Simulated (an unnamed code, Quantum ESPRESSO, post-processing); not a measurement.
# Screening and band shifts of honeycomb GeS, 2 layers, AA stacking, part 5 of 6

Wanted: polarisability and gap of honeycomb GeS, 2 layers, AA stacking against a perpendicular field.

Quantum ESPRESSO 7.5; plane-wave DFT, RPBE, GBRV ultrasoft pseudopotentials made under PBE; geometry and cross-check by the unnamed code with PAW datasets.

So far. Step 13 (Bands along a path: field 0.3 V/Å): Upper empty bands that drop with the field can be states of the vacuum, held by the sawtooth; they depend on the cell's width. Step 13 (Bands along a path: field 0.3 V/Å): Along this path the valence top lies between K and Γ and the conduction bottom between Γ and M.

### Step 14. Density by pp.x

The density shows how far the electrons spill into the vacuum.

The input, f0.rho.in:

```
&inputpp
  prefix = 'f0'
  outdir = './out'
  filplot = 'f0.rho.dat'
  plot_num = 0
/
```

The run is started by

```
OMP_NUM_THREADS=1 mpirun -n 4 pp.x -in f0.rho.in > f0.rho.out
```

Numbers of over 12 decimals in the logs are rounded to 6 here.

Log:

```text
[banner, memory and clock lines left out]
Program POST-PROC v.7.5 starts

          URL

     ./out/f0.save/

     IMPORTANT: XC functional enforced from input :
     Exchange-correlation= RPBE
                           (   1   4  44   4   0   0   0)
     Any further DFT definition will be discarded
     Please, verify this is what you really want

     negative rho (up, down):  5.369E-05 0.000E+00

     Adding external electric field

     Computed dipole along edir(3) :
        Dipole                0.1658 Ry au,          0.4214 Debye
        Dipole field          0.0013 Ry au,

        Potential amp.       -0.1067 Ry
        Total length         41.7614 bohr

     Calling punch_plot, plot_num =   0
     Writing data to file  f0.rho.dat
     Message from routine chdens:
     namelist plot not found or invalid, exiting

Note: The following floating-point exceptions are signalling: IEEE_UNDERFLOW_FLAG
Note: The following floating-point exceptions are signalling: IEEE_UNDERFLOW_FLAG
```

This step gave:

| Item | Value |
| --- | --- |
| electrons by integration | 40.00 e |

Mean over planes. The valence density, planar mean by z:

z (Å), valence density, planar mean (e/Å³) and a bar:
```
        5       0.00 
        6       0.00 
        7       0.02 
        8       0.26 ####
        9       0.42 #######
       10       1.76 ##############################
       11       0.09 ##
       12       0.09 ##
       13       0.37 ######
       14       0.58 ##########
       15       0.28 #####
       16       0.03 
       17       0.00 
       18       0.00
```

Valence density in the ca plane at fractional y = 0.333, with atoms of S within 0.2 Å of it. It is the smooth field of the valence electrons, not physical close to the nuclei.

Ten even steps from '0' (0.0 e/Å³) to '9' (1.1 e/Å³), each cell a mean:
```
00000000000000000024675321000013676321000000
00000000000000000148898410000137989521000000
00000000000000000269878520000149788721000000
00000000000000000169779520000149879621000000
00000000000000000136897321000025898421000000
00000000000000000012343221100001343321100000
00000000000000000000112222100000111222110000
00000000000000000000011222100000011222210000
00000000000000000001222222100001122222100000
```
Columns run along c (16.0 Å, from fractional 0.06 to 0.75 of the cell), rows up along a (3.5 Å). Atoms in or near the plane, at fractional coordinates: S at (0.37, 0.67), S at (0.57, 0.67).

The density integrates to 40.000 electrons, as the 40 of the input ask.

### Step 15. Valence density

The input, f2.rho.in:

```
&inputpp
  prefix = 'f2'
  outdir = './out'
  filplot = 'f2.rho.dat'
  plot_num = 0
/
```

The run is started by

```
OMP_NUM_THREADS=1 mpirun -n 4 pp.x -in f2.rho.in > f2.rho.out
```

### Step 16. Charge moved by a field of 0.2 V/Å

Numbers from this step:

* largest charge moved across a plane: 0.001124 e/Å²
* dipole step: -1.518 eV

Table of planar mean by z:

```csv
z (Å),planar mean (e/Å³)
2,1.4e-8
3,1.2e-7
4,1.1e-6
5,9.3e-6
6,6.7e-5
7,3.8e-4
8,5.5e-4
9,9.4e-5
10,-8.9e-5
11,-3.8e-4
12,2.8e-4
13,2.3e-4
14,-1.1e-4
15,-2.6e-4
16,-5.7e-4
17,-1.3e-4
18,-2.4e-5
19,-3.2e-6
20,-3.7e-7
21,-4.3e-8
```

Table of running integral, electrons below z by z:

```csv
z (Å),"running integral, electrons below z (e/Å²)"
3.0,6.4e-8
3.5,1.9e-7
4.0,5.6e-7
4.5,1.7e-6
5.0,4.9e-6
5.5,1.4e-5
6.0,3.8e-5
6.5,9.8e-5
7.0,2.4e-4
7.5,5.3e-4
8.0,8.5e-4
8.5,0.00103
9.0,0.00111
9.5,0.00109
10.0,0.00103
10.5,9.8e-4
11.0,8.1e-4
11.5,6.8e-4
12.0,7.4e-4
12.5,9.3e-4
13.0,0.00106
13.5,0.00112
14.0,0.00109
14.5,0.00104
15.0,9.6e-4
15.5,6.9e-4
16.0,3.6e-4
16.5,1.6e-4
17.0,7.1e-5
17.5,2.9e-5
18.0,1.1e-5
18.5,3.8e-6
19.0,1.3e-6
19.5,4.5e-7
20.0,1.5e-7
20.5,5.0e-8
```

### Step 17. Polarisability from the dipole between 0 and 0.1 V/A

Numbers from this step:

* change of slope in the vacuum: 0.09998 eV/Å
* polarisability a cell: 6.348 Å³
* sheet polarisability 4πα/A: 7.596 Å

Table of change of the potential energy, second field less first by z:

```
z (Å)  change of the potential energy, second field less first (eV)
  0.0                                                        -0.400
  0.5                                                        -0.735
  1.0                                                        -0.685
  1.5                                                        -0.635
  2.0                                                        -0.585
  2.5                                                        -0.535
  3.0                                                        -0.485
  3.5                                                        -0.435
  4.0                                                        -0.385
  4.5                                                        -0.336
  5.0                                                        -0.286
  5.5                                                        -0.236
  6.0                                                        -0.187
  6.5                                                        -0.139
  7.0                                                       -0.0957
  7.5                                                       -0.0609
  8.0                                                       -0.0407
  8.5                                                       -0.0325
  9.0                                                       -0.0307
  9.5                                                       -0.0309
 10.0                                                       -0.0289
 10.5                                                       -0.0247
 11.0                                                       -0.0163
 11.5                                                       -3.7e-4
 12.0                                                        0.0183
 12.5                                                        0.0315
 13.0                                                        0.0371
 13.5                                                        0.0377
 14.0                                                        0.0372
 14.5                                                        0.0389
 15.0                                                        0.0428
 15.5                                                        0.0532
 16.0                                                        0.0777
 16.5                                                         0.115
 17.0                                                         0.159
 17.5                                                         0.207
 18.0                                                         0.256
 18.5                                                         0.305
 19.0                                                         0.355
 19.5                                                         0.405
 20.0                                                         0.455
 20.5                                                         0.505
 21.0                                                         0.555
 21.5                                                         0.605
 22.0                                                         0.655
 22.5                                                         0.419
```

### Step 18. Dipole against field

The dipole along the normal, dipole moment by applied field:

| applied field (V/Å) | dipole along the normal, dipole moment (e·Å) |
| --- | --- |
| 0.000 | 0.0877 |
| 0.100 | 0.132 |
| 0.200 | 0.176 |
| 0.300 | 0.220 |

### Step 19. The same in the unnamed code: field 0.1 V/Å

As a check, the same structure is run in the unnamed code.

Level of this step: plane-wave DFT, PBE, unnamed-code PAW (unnamed code).

The input, input.yaml:

```yaml
crystal:
  lattice:
    - [3.4823665028, 0.0, 0.0]
    - [-1.7411832514, 3.0158178567, 0.0]
    - [0.0, 0.0, 23.02]
  atoms:
    - { symbol: S, position: [0.6666666667, 0.3333333333, 0.3730363508] }
    - { symbol: Ge, position: [0.3333333333, 0.6666666667, 0.432072331] }
    - { symbol: S, position: [0.6666666667, 0.3333333333, 0.567877839] }
    - { symbol: Ge, position: [0.3333333333, 0.6666666667, 0.6270134792] }
kpoints:
  mp_grid: { grid: [12, 12, 1] }
hamiltonian:
  xc: pbe
scf:
  occupations: { method: fermi_dirac, width: 0.054 }
  convergence: { dr2_threshold: 1.0e-09 }
efield:
  axis: 3
  dipole_correction: true
  ramp_position: 0.97
  ramp_width: 0.04
  amplitude: 0.1
output:
  write_potential: true
  write_density: true
  volumetric_format: npy
```

The run is started by

```
dft run input.yaml --threads 4 --pin off --max-ram 8192MiB --backend cpu --events-out ev --progress --plain --runs-dir out
```

Log:

```text
[...]
Crystal: 4 atoms, lattice volume = 241.760 Å³
Basis set: ecut = 420 eV, 4703 PW (Γ)
Bands: 24, of which v1, the nominal top of the filled ones, is band 20 counted from 1 (19 counted from 0)
Symmetry: 6 space group operations
[...]
k-points: 19 of 144 (time reversal used)
[...]
SCF iter   1: F=—  HF=-10395.375758 eV  |F-HF|=—  |Δ(HF+E_count)|=         —  Δρ=2.16e-2  dr2=2.16e0  ethr=3.10e-3  p=0.048 e·Å  D=3.58e-2 V/Å  ΔV_dip=-0.82 eV  dr2_dipole=3.12e-1  V_vac-E_F(+/−)=6.00/4.71 eV  ⟨swp⟩=8.0  Hψ=2340  notcnv=0
[...]
SCF iter  15: F=-10394.929976 eV  HF=-10394.929976 eV  |F-HF|=1.98e-10  |Δ(HF+E_count)|=  1.51e-10  Δρ=1.71e-7  dr2=2.24e-10  ethr=2.50e-12  p=0.131 e·Å  D=9.80e-2 V/Å  ΔV_dip=-2.26 eV  dr2_dipole=6.06e-12  V_vac-E_F(+/−)=4.66/4.80 eV  ⟨swp⟩=2.6  Hψ=919  notcnv=0
SCF 1 converged in 15 iterations: F = -10394.929976 eV  dr2 = 2.24e-10
[...]
WARN: The output density's exchange-correlation potential varies sharply where the density is thin. Do not read a vacuum level from v_tot or v_xc, or from such a field of the output density. On a cell that repeats whose density bears no net charge and no dipole along the vacuum's axis use v_es (v_loc + v_h of the components); under efield.dipole_correction with no amplitude use v_es + v_field, which holds any externa [...]
SCF converged after 15 iterations
Free energy (F): -10394.929976 eV
[...]
Internal energy: -10394.929975 eV  (E = F + TS)
E sigma→0 (E₀):  -10394.929975 eV
Entropy (-TS):   -0.000001 eV (-0.000 meV/atom)
Fermi energy:    -0.379560 eV
Dipole field:    D = 0.098025 V/Å  (p = 0.130966 e·Å, saw-weighted, corrected)
Work function:   not extracted (applied field tilts the vacuum); planar V_es + V_field profile in the machine report
[...]
--- Band table (eV; the first three rows and the last of 19) ---
  k-point 0: bands = [... 16 lower, -2.5291, -1.7995, -1.7995, -1.2035, 0.9644, 2.0549, 3.0819, 3.0819]
  k-point 1: bands = [... 16 lower, -2.6245, -2.4052, -1.9246, -1.1016, 1.3150, 2.3042, 2.9379, 3.2024]
  k-point 2: bands = [... 16 lower, -2.9613, -2.4876, -2.2323, -1.0778, 1.2967, 2.1519, 2.9180, 3.4310]
  k-point 18: bands = [... 16 lower, -4.4938, -3.5551, -3.0235, -2.0299, 0.3131, 1.3849, 2.4219, 3.5167]
```

The job ended after 4.4 s (4 threads; peak memory 0.5 GiB; 17 s of CPU time).

Read from the output:

| Item | Value |
| --- | --- |
| free energy | -10394.9300 eV |
| Fermi energy | -0.3796 eV |
| gap by band count | 1.336 eV |
| dipole along the normal | 0.1310 e·Å |

At 0.1 V/Å the unnamed code's dipole is 0.1310 e Å against 0.1318 from pw.x, under another functional.

### Step 20. Cross-check with the unnamed code: field -0.1 V/Å

input.yaml is the input of step 19 with these lines changed:

```diff
@@ -22,3 +22,3 @@
   ramp_width: 0.04
-  amplitude: 0.1
+  amplitude: -0.1
 output:
```

Log:

```text
[...]
Crystal: 4 atoms, lattice volume = 241.760 Å³
Basis set: ecut = 420 eV, 4703 PW (Γ)
Bands: 24, of which v1, the nominal top of the filled ones, is band 20 counted from 1 (19 counted from 0)
Symmetry: 6 space group operations
[...]
k-points: 19 of 144 (time reversal used)
[...]
--- Band table (eV; the first three rows and the last of 19) ---
  k-point 0: bands = [... 16 lower, -2.6477, -1.7852, -1.7852, -1.2236, 0.8255, 2.0520, 2.9588, 2.9588]
  k-point 1: bands = [... 16 lower, -2.7339, -2.3880, -1.9105, -1.1214, 1.1676, 2.2924, 2.8168, 3.0790]
  k-point 2: bands = [... 16 lower, -3.0799, -2.5915, -2.2184, -1.0945, 1.1592, 2.1465, 2.7564, 3.3077]
  k-point 18: bands = [... 16 lower, -4.5993, -3.5405, -3.1343, -2.0456, 0.2051, 1.3696, 2.3092, 3.4082]
[key lines of the parts left out:]
SCF converged after 15 iterations
Free energy (F): -10394.912637 eV
Fermi energy:    -0.445045 eV
Dipole field:    D = 0.031678 V/Å  (p = 0.042324 e·Å, saw-weighted, corrected)
```

Elapsed: 4.5 s, on 4 threads; peak memory 0.5 GiB; 17 s of CPU time.

Numbers from this step:

* free energy: -10394.9126 eV
* Fermi energy: -0.4450 eV
* gap by band count: 1.239 eV
* dipole along the normal: 0.04232 e·Å

### Step 21. Dipole against field, the unnamed code

Table of dipole along the normal, dipole moment by applied field:

| applied field (V/Å) | dipole along the normal, dipole moment (e·Å) |
| --- | --- |
| -0.1000 | 0.0423 |
| 0.0000 | 0.0867 |
| 0.1000 | 0.131 |

(Part 5 of 6 ends here.)

[Logs are printed without paths, hosts, clocks, repeated set-up lines and the standing remarks that a program may print on its own settings, such as how far it seeks lower states.]

[Hosts, paths, dates, database ids (printed as entryN), source tags and the programs' standing remarks are cut or masked in the printed files.]

[Maps of the electrostatic potential energy from the unnamed code leave out the sawtooth potential of an applied field or a dipole correction, so their vacuum need not be flat; planar profiles and work functions include it.]
